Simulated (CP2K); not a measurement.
# Core excitations of 2-methylthiazole, part 2 of 2

Wanted: line positions and strengths at the S L₂,₃ edge of 2-methylthiazole.

CP2K 2026.2; core excitations of 2-methylthiazole by linear-response TDDFT with core-valence separation.

So far. Step 2 (Geometry): The optimisation converged. Bond lengths (Å): C1–C2 1.496, C2–N3 1.314, C2–S6 1.750, N3–C4 1.377, C4–C5 1.372, C5–S6 1.718, C–H 1.085 to 1.099. Step 4 (GW2X correction, S L₂,₃ edge): The lowest line over the strength cut lies at 167.27 eV, against 164.31 eV (PBEh(45%), aug-cc-pVDZ).

## 5. Another functional, S L₂,₃ edge

Level of this step: core excitations by linear-response TDDFT with core-valence separation, all-electron GAPW, PBE, spin-orbit coupling (CP2K).

Changed: functional from PBEh(45%) to PBE.

Input file run.inp:

```
&GLOBAL
  PROJECT mol
  RUN_TYPE ENERGY
  PRINT_LEVEL LOW
  PREFERRED_DIAG_LIBRARY SCALAPACK
&END GLOBAL
&FORCE_EVAL
  &DFT
    BASIS_SET_FILE_NAME EMSL_BASIS_SETS
    POTENTIAL_FILE_NAME POTENTIAL
    AUTO_BASIS RI_XAS MEDIUM
    CHARGE 0
    &MGRID
      CUTOFF 300
      REL_CUTOFF 50
      NGRIDS 5
    &END MGRID
    &QS
      METHOD GAPW
    &END QS
    &POISSON
      PERIODIC NONE
      PSOLVER WAVELET
    &END POISSON
    &SCF
      SCF_GUESS ATOMIC
      EPS_SCF 1.0E-07
      MAX_SCF 60
    &END SCF
    &RELATIVISTIC
      METHOD ZORA
      ZORA_TYPE MP
      TRANSFORMATION ATOM
    &END RELATIVISTIC
    &XC
      &XC_FUNCTIONAL
        &PBE
        &END PBE
      &END XC_FUNCTIONAL
    &END XC
    &XAS_TDP
      &DONOR_STATES
        DEFINE_EXCITED BY_INDEX
        ATOM_LIST 6
        STATE_TYPES 2p
        N_SEARCH 10
        LOCALIZE
      &END DONOR_STATES
      TAMM_DANCOFF T
      N_EXCITED 16
      EXCITATIONS RCS_SINGLET
      EXCITATIONS RCS_TRIPLET
      SOC
      GRID S 150 200
      &KERNEL
        RI_REGION 3
        &XC_FUNCTIONAL
          &PBE
          &END PBE
        &END XC_FUNCTIONAL
      &END KERNEL
    &END XAS_TDP
    &LOCALIZE
    &END LOCALIZE
  &END DFT
  &SUBSYS
    &CELL
      ABC 14 14 14
      PERIODIC NONE
    &END CELL
    &TOPOLOGY
      &CENTER_COORDINATES
      &END CENTER_COORDINATES
    &END TOPOLOGY
    &COORD
      C     1.961940    0.013594    0.125668
      C     0.469396    0.025440    0.021007
      N    -0.314377   -0.921380    0.484379
      C    -1.638537   -0.635797    0.236723
      C    -1.883085    0.541303   -0.424291
      S    -0.395250    1.334848   -0.753481
      H     2.267997   -0.909669    0.630628
      H     2.335094    0.871102    0.703053
      H     2.436590    0.048029   -0.864857
      H    -2.404783   -1.334295    0.566225
      H    -2.834987    0.966825   -0.725056
    &END COORD
    &KIND C
      BASIS_SET aug-cc-pVDZ
      POTENTIAL ALL
    &END KIND
    &KIND N
      BASIS_SET aug-cc-pVDZ
      POTENTIAL ALL
    &END KIND
    &KIND S
      BASIS_SET aug-cc-pVDZ
      POTENTIAL ALL
    &END KIND
    &KIND H
      BASIS_SET aug-cc-pVDZ
      POTENTIAL ALL
    &END KIND
  &END SUBSYS
&END FORCE_EVAL
```

Run with:

```bash
> OMP_NUM_THREADS=2 cp2k.psmp -i run.inp -o run.out
```

Numbers of over 12 decimals in the logs are rounded to 6 here.

The log of the run:

```text
 [... SCF ...]
 Total energy:                                              -609.629186
 [...]
  # Start of calculations for donor state of type 2p for atom   6 of kind S
    The following localized MO(s) have been associated with the donor state(s)
    based on the overlap with the components of a minimal STO basis:
                                             Spin   MO index     overlap(sum)
                                                1          8          1.54173
[...]
1        10      1.000
    Calculations done:
    First singlet XAS excitation energy (eV):                155.038958
    First triplet XAS excitation energy (eV):                154.848774
    First SOC XAS excitation energy (eV):                    154.518779
  !===========================================================================!
  !     End of TDDFPT driven X-rays absorption spectroscopy calculations      !
  !===========================================================================!
 ENERGY| Total FORCE_EVAL ( QS ) energy [hartree]           -609.629186
```

The job ended after 56 s (2 threads of Arm Neoverse V2, shared host; peak memory 1.5 GiB; 87 s of CPU time).

The lowest line over the strength cut lies at 155.75 eV, against 164.31 eV (PBEh(45%), aug-cc-pVDZ).

## 6. Another basis, S L₂,₃ edge

Changed: basis from aug-cc-pVDZ to aug-pc-1.

Input file run.inp:

```
&GLOBAL
  PROJECT mol
  RUN_TYPE ENERGY
  PRINT_LEVEL LOW
  PREFERRED_DIAG_LIBRARY SCALAPACK
&END GLOBAL
&FORCE_EVAL
  &DFT
    BASIS_SET_FILE_NAME EMSL_BASIS_SETS
    POTENTIAL_FILE_NAME POTENTIAL
    AUTO_BASIS RI_XAS MEDIUM
    CHARGE 0
    &MGRID
      CUTOFF 300
      REL_CUTOFF 50
      NGRIDS 5
    &END MGRID
    &QS
      METHOD GAPW
    &END QS
    &POISSON
      PERIODIC NONE
      PSOLVER WAVELET
    &END POISSON
    &SCF
      SCF_GUESS ATOMIC
      EPS_SCF 1.0E-07
      MAX_SCF 60
    &END SCF
    &RELATIVISTIC
      METHOD ZORA
      ZORA_TYPE MP
      TRANSFORMATION ATOM
    &END RELATIVISTIC
    &XC
      &XC_FUNCTIONAL
        &HYB_GGA_XC_PBEH
          _BETA 0.45
        &END HYB_GGA_XC_PBEH
      &END XC_FUNCTIONAL
      &HF
        FRACTION 0.45
        &MEMORY
          MAX_MEMORY 4800
        &END MEMORY
      &END HF
    &END XC
    &XAS_TDP
      &DONOR_STATES
        DEFINE_EXCITED BY_INDEX
        ATOM_LIST 6
        STATE_TYPES 2p
        N_SEARCH 10
        LOCALIZE
      &END DONOR_STATES
      TAMM_DANCOFF T
      N_EXCITED 16
      EXCITATIONS RCS_SINGLET
      EXCITATIONS RCS_TRIPLET
      SOC
      GRID S 150 200
      &KERNEL
        RI_REGION 3
        &XC_FUNCTIONAL
          &HYB_GGA_XC_PBEH
            _BETA 0.45
          &END HYB_GGA_XC_PBEH
        &END XC_FUNCTIONAL
        &EXACT_EXCHANGE
          FRACTION 0.45
        &END EXACT_EXCHANGE
      &END KERNEL
    &END XAS_TDP
    &LOCALIZE
    &END LOCALIZE
  &END DFT
  &SUBSYS
    &CELL
      ABC 14 14 14
      PERIODIC NONE
    &END CELL
    &TOPOLOGY
      &CENTER_COORDINATES
      &END CENTER_COORDINATES
    &END TOPOLOGY
    &COORD
      C     1.961940    0.013594    0.125668
      C     0.469396    0.025440    0.021007
      N    -0.314377   -0.921380    0.484379
      C    -1.638537   -0.635797    0.236723
      C    -1.883085    0.541303   -0.424291
      S    -0.395250    1.334848   -0.753481
      H     2.267997   -0.909669    0.630628
      H     2.335094    0.871102    0.703053
      H     2.436590    0.048029   -0.864857
      H    -2.404783   -1.334295    0.566225
      H    -2.834987    0.966825   -0.725056
    &END COORD
    &KIND C
      BASIS_SET aug-pc-1
      POTENTIAL ALL
    &END KIND
    &KIND N
      BASIS_SET aug-pc-1
      POTENTIAL ALL
    &END KIND
    &KIND S
      BASIS_SET aug-pc-1
      POTENTIAL ALL
    &END KIND
    &KIND H
      BASIS_SET aug-pc-1
      POTENTIAL ALL
    &END KIND
  &END SUBSYS
&END FORCE_EVAL
```

The log of the run:

```text
 [... SCF ...]
 Total energy:                                              -609.670661
 [...]
  # Start of calculations for donor state of type 2p for atom   6 of kind S
    The following localized MO(s) have been associated with the donor state(s)
    based on the overlap with the components of a minimal STO basis:
                                             Spin   MO index     overlap(sum)
                                                1          8          1.55103
[...]
1        10      1.001
    Calculations done:
    First singlet XAS excitation energy (eV):                164.114940
    First triplet XAS excitation energy (eV):                163.817841
    First SOC XAS excitation energy (eV):                    163.501180
  !===========================================================================!
  !     End of TDDFPT driven X-rays absorption spectroscopy calculations      !
  !===========================================================================!
 ENERGY| Total FORCE_EVAL ( QS ) energy [hartree]           -609.670661
```

Elapsed: 78 s, on 2 threads; peak memory 2.2 GiB.

The lowest line over the strength cut lies at 163.69 eV, against 164.31 eV (PBEh(45%), aug-cc-pVDZ).

```tsv
atom	energy (eV)	states	strength, one atom
S6 (bonded to 2 C)	163.69	1	0.0018
	163.80	2	0.0006
	163.83	1	0.0005
	164.11	1	0.0021
```

## 7. A changed run, S L₂,₃ edge

In this try the input is made faulty on purpose, to show what that does.

Input file run.inp:

```
&GLOBAL
  PROJECT mol
  RUN_TYPE ENERGY
  PRINT_LEVEL LOW
  PREFERRED_DIAG_LIBRARY SCALAPACK
&END GLOBAL
&FORCE_EVAL
  &DFT
    BASIS_SET_FILE_NAME EMSL_BASIS_SETS
    POTENTIAL_FILE_NAME POTENTIAL
    AUTO_BASIS RI_XAS MEDIUM
    CHARGE 0
    &MGRID
      CUTOFF 300
      REL_CUTOFF 50
      NGRIDS 5
    &END MGRID
    &QS
      METHOD GAPW
    &END QS
    &POISSON
      PERIODIC NONE
      PSOLVER WAVELET
    &END POISSON
    &SCF
      SCF_GUESS ATOMIC
      EPS_SCF 1.0E-07
      MAX_SCF 60
    &END SCF
    &RELATIVISTIC
      METHOD ZORA
      ZORA_TYPE MP
      TRANSFORMATION ATOM
    &END RELATIVISTIC
    &XC
      &XC_FUNCTIONAL
        &HYB_GGA_XC_PBEH
          _BETA 0.45
        &END HYB_GGA_XC_PBEH
      &END XC_FUNCTIONAL
      &HF
        FRACTION 0.45
        &MEMORY
          MAX_MEMORY 4800
        &END MEMORY
      &END HF
    &END XC
    &XAS_TDP
      &DONOR_STATES
        DEFINE_EXCITED BY_INDEX
        ATOM_LIST 6
        STATE_TYPES 2p
        N_SEARCH 10
        LOCALIZE
      &END DONOR_STATES
      TAMM_DANCOFF T
      N_EXCITED 16
      EXCITATIONS RCS_SINGLET
      EXCITATIONS RCS_TRIPLET
      SOC
      GRID S 150 200
      &KERNEL
        RI_REGION 3
        &XC_FUNCTIONAL
          &HYB_GGA_XC_PBEH
            _BETA 0.45
          &END HYB_GGA_XC_PBEH
        &END XC_FUNCTIONAL
        &EXACT_EXCHANGE
          FRACTION 0.45
        &END EXACT_EXCHANGE
      &END KERNEL
    &END XAS_TDP
    &LOCALIZE
    &END LOCALIZE
  &END DFT
  &SUBSYS
    &CELL
      ABC 8 8 8
      PERIODIC NONE
    &END CELL
    &TOPOLOGY
      &CENTER_COORDINATES
      &END CENTER_COORDINATES
    &END TOPOLOGY
    &COORD
      C     1.961940    0.013594    0.125668
      C     0.469396    0.025440    0.021007
      N    -0.314377   -0.921380    0.484379
      C    -1.638537   -0.635797    0.236723
      C    -1.883085    0.541303   -0.424291
      S    -0.395250    1.334848   -0.753481
      H     2.267997   -0.909669    0.630628
      H     2.335094    0.871102    0.703053
      H     2.436590    0.048029   -0.864857
      H    -2.404783   -1.334295    0.566225
      H    -2.834987    0.966825   -0.725056
    &END COORD
    &KIND C
      BASIS_SET aug-cc-pVDZ
      POTENTIAL ALL
    &END KIND
    &KIND N
      BASIS_SET aug-cc-pVDZ
      POTENTIAL ALL
    &END KIND
    &KIND S
      BASIS_SET aug-cc-pVDZ
      POTENTIAL ALL
    &END KIND
    &KIND H
      BASIS_SET aug-cc-pVDZ
      POTENTIAL ALL
    &END KIND
  &END SUBSYS
&END FORCE_EVAL
```

The log of the run:

```text
 [... SCF ...]
 *** WARNING in pw/ps_wavelet_methods.F:234 :: Density non-zero on the ***
 *** edges of the unit cell: wrong results in WAVELET solver           ***
 *** WARNING in pw/ps_wavelet_methods.F:234 :: Density non-zero on the ***
 *** edges of the unit cell: wrong results in WAVELET solver           ***
 *** WARNING in pw/ps_wavelet_methods.F:234 :: Density non-zero on the ***
 *** edges of the unit cell: wrong results in WAVELET solver           ***
 *** WARNING in pw/ps_wavelet_methods.F:234 :: Density non-zero on the ***
[...]
1        10      1.000
    Calculations done:
    First singlet XAS excitation energy (eV):                163.358082
    First triplet XAS excitation energy (eV):                163.357528
    First SOC XAS excitation energy (eV):                    162.999658
  !===========================================================================!
  !     End of TDDFPT driven X-rays absorption spectroscopy calculations      !
  !===========================================================================!
 ENERGY| Total FORCE_EVAL ( QS ) energy [hartree]           -609.718562
[key lines of the parts left out:]
Total energy:                                              -609.718562
```

The job ended after 47 s (2 threads; peak memory 1.4 GiB).

The input has a fault: the box is far too small for the diffuse states. The lowest line over the strength cut lies at 164.31 eV, against 164.31 eV (PBEh(45%), aug-cc-pVDZ).

```tsv
atom	energy (eV)	states	strength, one atom
S6 (bonded to 2 C)	164.31	1	0.0005
	164.39	1	0.0003
	164.42	1	0.0017
	164.74	1	0.0019
```

## 8. The S L₂,₃ edge level by level

```tsv
level	exact exchange (%)	S6 (eV)
PBE	0	154.7
PBEh(45%)	45	164.5
PBEh(45%) + GW2X	45	167.5
```

First maxima of the broadened partial spectra.

## 9. What came out

| Item | Value |
| --- | --- |
| S L₂,₃ edge, leading lines, PBEh(45%) + GW2X | S6 167.70 eV |

What this shows: Lines are vertical, at one geometry, with no vibrational structure. GW2X ionisation energies and lines can be off by 1 to 2 eV either way, and a good line position may hide errors that cancel. Rydberg lines, and the discretised continuum above threshold, depend on the basis and the box.

[Banner, clock and machine lines of the logs are left out without a mark of their own.]

[Logs are printed without paths, hosts, clocks, repeated set-up lines and the standing remarks that a program may print on its own settings, such as how far it seeks lower states.]

[Hosts, paths, dates, database ids (printed as entryN), source tags and the programs' standing remarks are cut or masked in the printed files.]
